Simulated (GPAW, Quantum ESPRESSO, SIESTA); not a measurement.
# Out-of-plane response of tetragonal ZrO2 under biaxial strain, QE, PBE

Calculated with Quantum ESPRESSO 7.5: PBE; plane waves, GBRV 1.5 ultrasoft, 50/300 Ry; k-mesh 6×6×4. The first two cell vectors are strained alike from typed lattice constants; the third vector's length and the atoms are relaxed.

```
in-plane strain (%)  100 ln(c/c at zero strain)
                 -4                       2.261
                 -3                           ?
                 -2                       0.973
                 -1                       0.453
                  0                           0
                 +1                      -0.409
                 +2                      -0.746
                 +3                      -1.056
                 +4                      -1.304
```

Task: Fit a second-order form in the logarithmic strain to the rows given and interpolate to the withheld row.

**Working.**

With u = ln[(1 + ε)/(1 + ε0)], counted from the row at ε0 = +0 % where y0 = 0, a second-order form y = y0 + a u + b u² makes v = (y − y0)/u a line in u.

| u | v |
| --- | --- |
| -0.0408220 | -55.3868 |
| -0.0202027 | -48.1619 |
| -0.0100503 | -45.0731 |
| 0.00995033 | -41.1042 |
| 0.0198026 | -37.6718 |
| 0.0295588 | -35.7254 |
| 0.0392207 | -33.2477 |

With n = 7: mean u = 0.00392249, mean v = -42.3387, Σ(u − ū)² = 0.0049710, Σ(u − ū)(v − v̄) = 1.3345. Slope b = 1.3345 / 0.0049710 = 268.46; intercept a = v̄ − b ū = -43.392.

At the withheld row u = -0.03046, v = a + b u = -51.57, and y = y0 + u v.

Prediction at -3: 1.571. The run gave 1.564, so the fit is high by 0.0067 (0.43 % of the value).

The first-order term says that the third edge changes by -0.43 % for each per cent of in-plane stretch at ε0. The second-order term makes up 16 % of v at the withheld row. Among the rows given, the largest miss of the fit is at -4, by 0.042 (1.2 % of the range of the table).

Limits: The nuclei are static. The DFT runs use Fermi–Dirac occupations of width 0.01 eV, and energies are free energies. Tetragonal ZrO2 is a high-temperature form.

Wall times in the study that this comes from, which may hold more runs than are used here (Quantum ESPRESSO's pw.x, PBE, ZrO2, 6 atoms, k-mesh 6×6×4), all on 2 MPI ranks of Arm Neoverse N1, shared host:

| run | runs | wall time |
| --- | --- | --- |
| cell relaxation | 9 | 5 to 7.4 min each |
| SCF | 9 | 42 to 56 s each |

[Logs are printed without paths, hosts, clocks, repeated set-up lines and the standing remarks that a program may print on its own settings, such as how far it seeks lower states.]

[Hosts, paths, dates, database ids (printed as entryN), source tags and the programs' standing remarks are cut or masked in the printed files.]
